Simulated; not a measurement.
## 1T-MgBr2 monolayer in a perpendicular field

Wanted: the out-of-plane response of the 1T-MgBr2 monolayer. A positive field points along +c.

Program: an electronic-structure code. Level of theory: plane-wave DFT, PBEsol-D3(BJ), built-in PAW, in the first sound run; inputs show where later runs differ. Results are calculated unless marked as measured.

### Step 1. Set-up

The cell holds 3 atoms: 2 Br and 1 Mg. Its edges and angles: a = 3.880 Å, b = 3.880 Å, c = 20.476 Å, α = 90.0°, β = 90.0°, γ = 120.0°. Vacuum lies along c.

### Step 2. Relaxing the slab

The starting cell is a guess, so the in-plane lattice and the atoms are relaxed first, with the slab cut off from its images along the normal. The program lengthens the vector along the normal by itself, so c and the volume that it reports differ from the typed ones.

File input.yaml:

```yaml
crystal:
  lattice:
    - [3.88, 0.0, 0.0]
    - [-1.94, 3.3601785667, 0.0]
    - [0.0, 0.0, 20.476212363]
  atoms:
    - { symbol: Br, position: [0.6666666667, 0.3333333333, 0.4395344139] }
    - { symbol: Mg, position: [0.0, 0.0, 0.5] }
    - { symbol: Br, position: [0.3333333333, 0.6666666667, 0.5604655861] }
  periodic: [true, true, false]
kpoints:
  mp_grid: { grid: [12, 12, 1] }
hamiltonian:
  xc: pbesol
  dispersion: d3bj
scf:
  occupations: { method: fermi_dirac, width: 0.05 }
  convergence: { dr2_threshold: 1.0e-09 }
relax:
  f_tol: 0.004
  max_steps: 90
  cell: {}
output:
  write_potential: true
  write_density: true
  volumetric_format: npy
```

Run with:

```bash
$ dft run input.yaml --threads 4 --pin off --max-ram 6144MiB --backend cpu --events-out ev --progress --plain --runs-dir out
```

Numbers of over 12 decimals in the logs are rounded to 6 here.

The program printed:

```text
Warning: crystal.periodic: the lattice vector that does not repeat stood 0.000° off the slab's normal, 20.476 Å along it as the deck builds it. The run solves the slab on a vector along the normal, 28.752 Å long, with every atom where it was (on the deck's vector they left 18.00 Å outside them, and the widest stretch free of ions among them is 1.24 Å). A fractional position that the run reports is one of the run's ce [...]
Warning: relax.cell: scf.convergence.dr2_threshold = 1e-9 eV is looser than the 1.92732847461e-10 eV advised for a relaxation that steers and ends on the stress (1e-10 eV for each atom of the cell: 3, times the square of relax.cell.stress_2d_tol = 0.05 N/m over 12.5 Å (the atoms' height at the walk's start and 5 Å past either face), 4.008e-2 GPa, over a crystal's default 0.05). What an SCF threshold leaves in a stress goes as its square root, and in the free energy as the threshold itself, and one threshold admits the most on a small cell: [figures from the program's tests cut] Set scf.convergence.dr2_threshold to 1.92732847461e-10 eV or tighter. [rest of the remark cut]
crystal.periodic: the lattice vector that does not repeat stood 0.000° off the slab's normal, 20.476 Å along it as the deck builds it. The run solves the slab on a vector along the normal, 28.752 Å long, with every atom where it was (on the deck's vector they left 18.00 Å outside them, and the widest stretch free of ions among them is 1.24 Å). A fractional position that the run reports is one of the run's cell, which [...]
Engine: dft, aarch64-unknown-linux-gnu
Pseudopotentials: kind: paw
Pseudopotential: Br, paw, valence charge 7, recommended cutoff 420 eV (normal), Br.paw
Pseudopotential: Mg, paw, valence charge 10, recommended cutoff 420 eV (normal), Mg.paw
Functional definition: PBEsol
  exchange = pbesol_x
  correlation = pbesol_c
Crystal: 3 atoms, lattice volume = 374.860 Å³
Basis set: ecut = 420 eV, 7405 PW (Γ), exchange–correlation on 54×54×400 points (8 copies of the dense FFT grid, shifted against one another)
Bands: 16, of which v1, the nominal top of the filled ones, is band 12 counted from 1 (11 counted from 0)
Symmetry: 12 space group operations
Space group: P-3m1 (ITA 164), of the structure as read, at distance tolerance 7.2e-5 Å
k-points: 19 of 144
Non-local potential: Br, projectors of the file, l = 0: 2, l = 1: 2, l = 2: 2
Non-local potential: Mg, projectors of the file, l = 0: 3, l = 1: 2, l = 2: 1
PAW form: soft (Blöchl's): semilocal exchange-correlation on the pseudo side does not see the compensation charge
PAW frozen core: Br, regenerated for the run's functional, and the local potential with it (the file was generated under x = pbe(κ = 0.804, μ = 0.219515), c = pbe(β = 0.066725))
PAW frozen core: Mg, regenerated for the run's functional, and the local potential with it (the file was generated under x = pbe(κ = 0.804, μ = 0.219515), c = pbe(β = 0.066725))
PAW one-centre angular grid: Br, 110 points (default); XC on 64 Gauss nodes
PAW one-centre angular grid: Mg, 110 points (default); XC on 64 Gauss nodes
Initial density: superposition of atomic densities (neutral atoms: chi_scale 0, normalization atom), corrected by the library's trained network
Initial wavefunctions: pseudopotential atomic-orbital guess
Functional: x = pbesol(κ = 0.804, μ = 0.123457), c = pbesol(β = 0.046)
SCF iter   1: F=—  HF=-7389.573059 eV  |F-HF|=—  |Δ(HF+E_count)|=         —  Δρ=9.17e-4  dr2=3.42e-3  ethr=1.77e-3  ⟨swp⟩=15.5  Hψ=3125  notcnv=0
preconditioner: auto → none  [insulator: Δε(μ)=4.887 eV  Ē_g=11.984 eV  σ=0.050 eV  W_gap=1.00  n_scr=14 (ndim 8)  ℏωp=7.7 eV  f_vac=0.776  D(μ)=0.00/eV (n_scr^D=0)  ε∞_Penn≈1.4]
SCF iter   2: F=—  HF=-7389.573611 eV  |F-HF|=—  |Δ(HF+E_count)|=   5.52e-4  Δρ=3.93e-4  dr2=4.03e-4  ethr=1.43e-5  ⟨swp⟩=3.7  Hψ=960  notcnv=0
SCF iter   3: F=—  HF=-7389.573819 eV  |F-HF|=—  |Δ(HF+E_count)|=   2.08e-4  Δρ=9.71e-5  dr2=2.96e-5  ethr=1.68e-6  ⟨swp⟩=2.3  Hψ=615  notcnv=0
SCF iter   4: F=—  HF=-7389.573856 eV  |F-HF|=—  |Δ(HF+E_count)|=   3.78e-5  Δρ=3.30e-5  dr2=5.19e-6  ethr=1.23e-7  ⟨swp⟩=3.1  Hψ=563  notcnv=0
SCF iter   5: F=—  HF=-7389.573853 eV  |F-HF|=—  |Δ(HF+E_count)|=   3.39e-6  Δρ=8.88e-6  dr2=4.11e-7  ethr=2.16e-8  ⟨swp⟩=2.7  Hψ=486  notcnv=0
SCF iter   6: F=—  HF=-7389.573834 eV  |F-HF|=—  |Δ(HF+E_count)|=   1.88e-5  Δρ=2.03e-6  dr2=1.36e-8  ethr=1.71e-9  ⟨swp⟩=3.1  Hψ=530  notcnv=0
SCF iter   7: F=—  HF=-7389.573834 eV  |F-HF|=—  |Δ(HF+E_count)|=   3.04e-8  Δρ=4.20e-7  dr2=1.11e-9  ethr=5.66e-11  ⟨swp⟩=2.3  Hψ=556  notcnv=0
SCF iter   8: F=-7389.573834 eV  HF=-7389.573834 eV  |F-HF|=6.91e-11  |Δ(HF+E_count)|=  3.72e-10  Δρ=1.57e-7  dr2=1.62e-10  ethr=4.17e-12  ⟨swp⟩=10.9  Hψ=2119  notcnv=0
SCF 1 converged in 8 iterations: F = -7389.573834 eV  dr2 = 1.62e-10
  greatest PAW one-centre occupation: 1.000 electrons in one spin orbital (limit 2), on the Mg atom at site 1 (counted from 0), in its partial waves of l = 0
relax step   1: F+E_penalty+E_count = -7389.57383416 eV  Δ(F+E_penalty+E_count) = +0.000e0 eV  max|allowed force component| = 1.614e0 eV/Å  Δτ_max = 0.0000 Å  P = +2.417 N/m  Ω = 374.860 Å³  fix = [c, alpha, beta]  reactions: c +0.000 N/m  (8 SCF iters, accepted)
Crystal: 3 atoms, lattice volume = 374.194 Å³
Basis set: ecut = 420 eV, 7357 PW (Γ), exchange–correlation on 54×54×400 points (8 copies of the dense FFT grid, shifted against one another)
Initial density: handed on by an earlier stage of this run
Initial wavefunctions: those handed on with the density
iter 1 solved again at ethr=2.76e-4 eV; its pass at ethr=3.10e-3 eV (dr2=6.63e-2 eV) is discarded
SCF iter   1: F=—  HF=-7389.941322 eV  |F-HF|=—  |Δ(HF+E_count)|=         —  Δρ=2.74e-3  dr2=5.55e-2  ethr=2.76e-4  ⟨swp⟩=2.1  Hψ=2864  notcnv=0
preconditioner: auto → none  [insulator: Δε(μ)=4.936 eV  Ē_g=11.656 eV  σ=0.050 eV  W_gap=1.00  n_scr=14 (ndim 8)  ℏωp=7.7 eV  f_vac=0.763  D(μ)=0.00/eV (n_scr^D=0)  ε∞_Penn≈1.4]
SCF iter   2: F=—  HF=-7389.928578 eV  |F-HF|=—  |Δ(HF+E_count)|=   1.27e-2  Δρ=1.23e-3  dr2=1.03e-2  ethr=2.31e-4  ⟨swp⟩=2.9  Hψ=539  notcnv=0
SCF iter   3: F=—  HF=-7389.925999 eV  |F-HF|=—  |Δ(HF+E_count)|=   2.58e-3  Δρ=6.64e-4  dr2=1.36e-3  ethr=4.30e-5  ⟨swp⟩=2.6  Hψ=543  notcnv=0
SCF iter   4: F=—  HF=-7389.925843 eV  |F-HF|=—  |Δ(HF+E_count)|=   1.57e-4  Δρ=1.71e-4  dr2=7.84e-5  ethr=5.66e-6  ⟨swp⟩=2.4  Hψ=484  notcnv=0
SCF iter   5: F=—  HF=-7389.925851 eV  |F-HF|=—  |Δ(HF+E_count)|=   8.16e-6  Δρ=2.71e-5  dr2=3.15e-6  ethr=3.26e-7  ⟨swp⟩=2.8  Hψ=496  notcnv=0
[...]
relax step   2: F+E_penalty+E_count = -7389.92582475 eV  Δ(F+E_penalty+E_count) = -3.520e-1 eV  max|allowed force component| = 2.555e-1 eV/Å  Δτ_max = 0.1948 Å  P = -0.649 N/m  Ω = 374.194 Å³  energy of the carried Pulay correction = +1.375e-5 eV  fix = [c, alpha, beta]  reactions: c -0.000 N/m  (8 SCF iters, accepted)
Crystal: 3 atoms, lattice volume = 365.494 Å³
Basis set: ecut = 420 eV, 7141 PW (Γ), exchange–correlation on 54×54×400 points (8 copies of the dense FFT grid, shifted against one another)
iter 1 solved again at ethr=1.67e-5 eV; its pass at ethr=3.10e-3 eV (dr2=4.00e-3 eV) is discarded
SCF iter   1: F=—  HF=-7389.955134 eV  |F-HF|=—  |Δ(HF+E_count)|=         —  Δρ=8.39e-4  dr2=4.19e-3  ethr=1.67e-5  ⟨swp⟩=3.5  Hψ=2917  notcnv=0
preconditioner: auto → none  [insulator: Δε(μ)=4.849 eV  Ē_g=11.629 eV  σ=0.050 eV  W_gap=1.00  n_scr=14 (ndim 8)  ℏωp=7.8 eV  f_vac=0.760  D(μ)=0.00/eV (n_scr^D=0)  ε∞_Penn≈1.4]
SCF iter   2: F=—  HF=-7389.954130 eV  |F-HF|=—  |Δ(HF+E_count)|=   1.00e-3  Δρ=3.70e-4  dr2=8.19e-4  ethr=1.67e-5  ⟨swp⟩=2.0  Hψ=440  notcnv=0
SCF iter   3: F=—  HF=-7389.953953 eV  |F-HF|=—  |Δ(HF+E_count)|=   1.77e-4  Δρ=1.84e-4  dr2=1.92e-4  ethr=3.41e-6  ⟨swp⟩=3.2  Hψ=534  notcnv=0
SCF iter   4: F=—  HF=-7389.953917 eV  |F-HF|=—  |Δ(HF+E_count)|=   3.58e-5  Δρ=3.74e-5  dr2=2.81e-6  ethr=7.99e-7  ⟨swp⟩=2.2  Hψ=439  notcnv=0
SCF iter   5: F=—  HF=-7389.953900 eV  |F-HF|=—  |Δ(HF+E_count)|=   1.73e-5  Δρ=7.71e-6  dr2=2.43e-7  ethr=1.17e-8  ⟨swp⟩=3.2  Hψ=644  notcnv=0
SCF iter   6: F=—  HF=-7389.953900 eV  |F-HF|=—  |Δ(HF+E_count)|=   6.68e-8  Δρ=1.38e-6  dr2=3.24e-9  ethr=1.01e-9  ⟨swp⟩=2.8  Hψ=523  notcnv=0
SCF iter   7: F=-7389.953900 eV  HF=-7389.953900 eV  |F-HF|=2.34e-10  |Δ(HF+E_count)|=  3.99e-10  Δρ=3.61e-7  dr2=2.38e-10  ethr=4.17e-12  ⟨swp⟩=11.8  Hψ=2327  notcnv=0
SCF 3 converged in 7 iterations: F = -7389.953900 eV  dr2 = 2.38e-10
relax step   3: F+E_penalty+E_count = -7389.95389967 eV  Δ(F+E_penalty+E_count) = -2.807e-2 eV  max|allowed force component| = 8.925e-3 eV/Å  Δτ_max = 0.0584 Å  P = -0.653 N/m  Ω = 365.494 Å³  energy of the carried Pulay correction = +1.957e-4 eV  fix = [c, alpha, beta]  reactions: c -0.000 N/m  (7 SCF iters, accepted)
[...]
relax step   4: F+E_penalty+E_count = -7389.96116448 eV  Δ(F+E_penalty+E_count) = -7.265e-3 eV  max|allowed force component| = 5.759e-2 eV/Å  Δτ_max = 0.0269 Å  P = -0.288 N/m  Ω = 357.371 Å³  energy of the carried Pulay correction = +3.695e-4 eV  fix = [c, alpha, beta]  reactions: c -0.000 N/m  (7 SCF iters, accepted)
[...]
relax step   5: F+E_penalty+E_count = -7389.96230384 eV  Δ(F+E_penalty+E_count) = -1.139e-3 eV  max|allowed force component| = 1.683e-2 eV/Å  Δτ_max = 0.0070 Å  P = +0.016 N/m  Ω = 354.716 Å³  energy of the carried Pulay correction = +4.272e-4 eV  fix = [c, alpha, beta]  reactions: c +0.000 N/m  (6 SCF iters, accepted)
[...]
relax step   6: F+E_penalty+E_count = -7389.96235680 eV  Δ(F+E_penalty+E_count) = -5.296e-5 eV  max|allowed force component| = 2.711e-4 eV/Å  Δτ_max = 0.0030 Å  P = -0.001 N/m  Ω = 354.531 Å³  energy of the carried Pulay correction = +4.312e-4 eV  fix = [c, alpha, beta]  reactions: c -0.000 N/m  (5 SCF iters, accepted)
Initial wavefunctions: pseudopotential atomic-orbital guess (no wavefunctions were taken with the density)
iter 1 solved again at ethr=4.34e-6 eV; its pass at ethr=3.10e-3 eV (dr2=1.04e-3 eV) is discarded
SCF iter   1: F=—  HF=-7389.961932 eV  |F-HF|=—  |Δ(HF+E_count)|=         —  Δρ=1.82e-5  dr2=1.66e-7  ethr=4.34e-6  ⟨swp⟩=3.7  Hψ=4011  notcnv=0
eigensolver tolerance schedule: the retry pair's looser diagonalisation over-reported the residual by 6279.28 of it (diagonalisation noise at an unbounded share of the residual, at the tolerance the schedule requests for it); recorded, not acted on — ethr = c·dr2/N_el stays at c = 1.0e-1
preconditioner: auto → none  [insulator: Δε(μ)=4.866 eV  Ē_g=11.680 eV  σ=0.050 eV  W_gap=1.00  n_scr=14 (ndim 8)  ℏωp=7.9 eV  f_vac=0.759  D(μ)=0.00/eV (n_scr^D=0)  ε∞_Penn≈1.5]
SCF iter   2: F=—  HF=-7389.961912 eV  |F-HF|=—  |Δ(HF+E_count)|=   2.00e-5  Δρ=9.48e-6  dr2=4.18e-8  ethr=6.91e-10  ⟨swp⟩=5.1  Hψ=1028  notcnv=0
SCF iter   3: F=—  HF=-7389.961912 eV  |F-HF|=—  |Δ(HF+E_count)|=   1.71e-7  Δρ=1.49e-6  dr2=2.23e-9  ethr=1.74e-10  ⟨swp⟩=2.0  Hψ=536  notcnv=0
SCF iter   4: F=-7389.961912 eV  HF=-7389.961912 eV  |F-HF|=5.73e-11  |Δ(HF+E_count)|=  7.94e-10  Δρ=4.43e-7  dr2=2.48e-10  ethr=4.17e-12  ⟨swp⟩=16.9  Hψ=2804  notcnv=0
SCF 7 converged in 4 iterations: F = -7389.961912 eV  dr2 = 2.48e-10
relax step   7: F+E_penalty+E_count = -7389.96191236 eV  Δ(F+E_penalty+E_count) = +4.444e-4 eV  max|allowed force component| = 3.680e-4 eV/Å  Δτ_max = 0.0000 Å  P = -0.000 N/m  Ω = 354.531 Å³  fix = [c, alpha, beta]  reactions: c -0.000 N/m  stress off target by 7.34e-5 N/m on what of the cell is left free  SCF on the basis re-selected at this cell (its energy is not comparable with the rows above)  (4 SCF iters)
basis re-selected at this cell: Δ(F+E_penalty+E_count) = +4.444e-4 eV, ΔP = +0.001 N/m vs the last step (what re-selecting the basis moved, of the pressure what is left beyond the Pulay correction that the steps carried, after the strain that the cell walked since its last selection, with what the two solves' SCF thresholds leave and, on support functions, any second-order correction that the steps lacked; it is no m [...]
SCF converged after 4 iterations
Free energy (F): -7389.961912 eV
Harris-Foulkes:  -7389.961912 eV  (|F-HF|=5.73e-11)
Internal energy: -7389.961912 eV  (E = F + TS)
E sigma→0 (E₀):  -7389.961912 eV
Fermi energy:    -4.792679 eV
--- Per-component energies (eV) ---
  E_band       = -637.215241
  E_kinetic    = 344.606366
  E_local      = -26289.393129  (includes V_loc(G=0)·N_el)
  E_nonlocal   = 237.449666
  E_hartree    = 12683.640183
  E_xc         = -552.937054
  E_vxc        = -246.388816  (∫ρ·V_xc dr)
  E_paw        = -4687.281295  (= ΣΔE_a)
  E_vpaw       = -50.769994  (= ΣTr[D̂ρ^β])
  E_aug_tail   = -0.000005  (compensation charges beyond the density's cutoff)
  E_ewald      = 10874.168443
  E_disp       = -0.458491  (pairwise vdW)
  E_core_change = 0.243403  (= ΣΔE_core)
  E_smearing   = -0.000000  (= −TS)
  E_closure    = -0.000000  (closes the sum)
  Σ components = -7389.961912   (vs F -7389.961912, Δ=0.00e0)
--- Forces (eV/Å), atoms counted from 1 ---
  atom   1  Br     0.00000000    -0.00000000    -0.00036802
  atom   2  Mg    -0.00000000    -0.00000000     0.00000000
  atom   3  Br     0.00000000     0.00000000     0.00036802
  max |Σ_I F_I| component: 1.85e-17 eV/Å
--- 2D stress c σ (N/m, compression-positive) ---
       -0.000073      -0.000000      -0.000000
       -0.000000      -0.000073       0.000000
       -0.000000       0.000000      -0.000000
  P = ½ c Tr σ = -0.0001 N/m
--- Band table (eV; the first three rows and the last of 19) ---
  k-point 0: bands = [... 8 lower, -7.6009, -7.6009, -7.2737, -7.2737, -2.4073, -1.2984 (-1.2984°), -0.2488, -0.0906]
  k-point 1: bands = [... 8 lower, -7.7235, -7.6740, -7.5178, -7.2993, -2.1182, -0.9921 (-0.9921°), -0.1709, -0.0096]
  k-point 2: bands = [... 8 lower, -8.0758, -7.8514, -7.7554, -7.3815, -1.5073 (-1.5073°), -0.4690 (-0.4692°), 0.0229, 0.2185]
  k-point 18: bands = [... 8 lower, -9.7999, -9.1838, -8.0405, -8.0405, -0.8781, 0.7100, 0.7100, 2.3616]
  ° read free of the cell's end (the report's vacuum.weakly_bound_levels)
--- Relaxed structure (6 steps of the walk, 6 accepted, 1 SCFs on fresh bases) ---
  F+E_penalty+E_count = -7389.96191236 eV   max|allowed force component| = 3.680e-4 eV/Å   (the final SCF, on the basis selected at the relaxed cell)
  cell:  # Å, volume = 354.5314 Å³
    - [3.773330, 0, 0]
    - [-1.886665, 3.267800, 0]
    - [0, 0, 28.752425]
  atoms:
    - { symbol: Br, position: [0.666667, 0.333333, 0.303412] }
    - { symbol: Mg, position: [0, 0, 0.356078] }
    - { symbol: Br, position: [0.333333, 0.666667, 0.408744] }
```

Run time: 58 s. Hardware: 4 threads of Arm Neoverse N1, shared host; peak memory 0.62 GiB; 93 s of CPU time.

Relaxation path:

| step | energy less that of the first step (eV) | largest force component (eV/Å) | volume (Å³) |
| --- | --- | --- | --- |
| 1 | 0.0000 | 1.6139 | 374.86 |
| 2 | -0.3520 | 0.2555 | 374.19 |
| 3 | -0.3801 | 0.0089 | 365.49 |
| 4 | -0.3873 | 0.0576 | 357.37 |
| 5 | -0.3885 | 0.0168 | 354.72 |
| 6 | -0.3885 | 0.0003 | 354.53 |
| 7* | -0.3881 | 0.0004 | 354.53 |

Relaxation steps marked * repeat the geometry before them on a plane-wave basis chosen anew for their cell, so energy and pressure can jump there.

Forces are held to the 12 operations that the run works with; a distortion that breaks them can't arise in this run.

| cell as run | before | after | change |
| --- | --- | --- | --- |
| a (Å) | 3.880 | 3.773 | -2.7 % |
| b (Å) | 3.880 | 3.773 | -2.7 % |

The atoms that moved most (Å, along periodic axes as changes of fractional coordinates times the final cell, across vacuum about the mean position):

| atom | dx | dy | dz | length |
| --- | --- | --- | --- | --- |
| Br3 | 0.000 | 0.000 | 0.276 | 0.276 |
| Br1 | 0.000 | 0.000 | -0.276 | 0.276 |

The relaxed structure:

```xyz
3
Lattice="3.7733 0.0000 0.0000 -1.8867 3.2678 0.0000 0.0000 0.0000 28.7524" Properties=species:S:1:pos:R:3
Br    1.8867    1.0893    8.7238
Mg    0.0000    0.0000   10.2381
Br    0.0000    2.1785   11.7524
```

This step gave:

```
gap on the k-mesh : 4.866 eV
```

The lattice constant a goes from 3.880 to 3.773 Å.

(Continued in part 2 of 4.)

[Logs are printed without paths, hosts, clocks, repeated set-up lines and the standing remarks that a program may print on its own settings, such as how far it seeks lower states.]

[Hosts, paths, dates, database ids (printed as entryN), source tags and the programs' standing remarks are cut or masked in the printed files.]

[Maps of the electrostatic potential energy from the program leave out the sawtooth potential of an applied field or a dipole correction, so their vacuum need not be flat; planar profiles and work functions include it.]
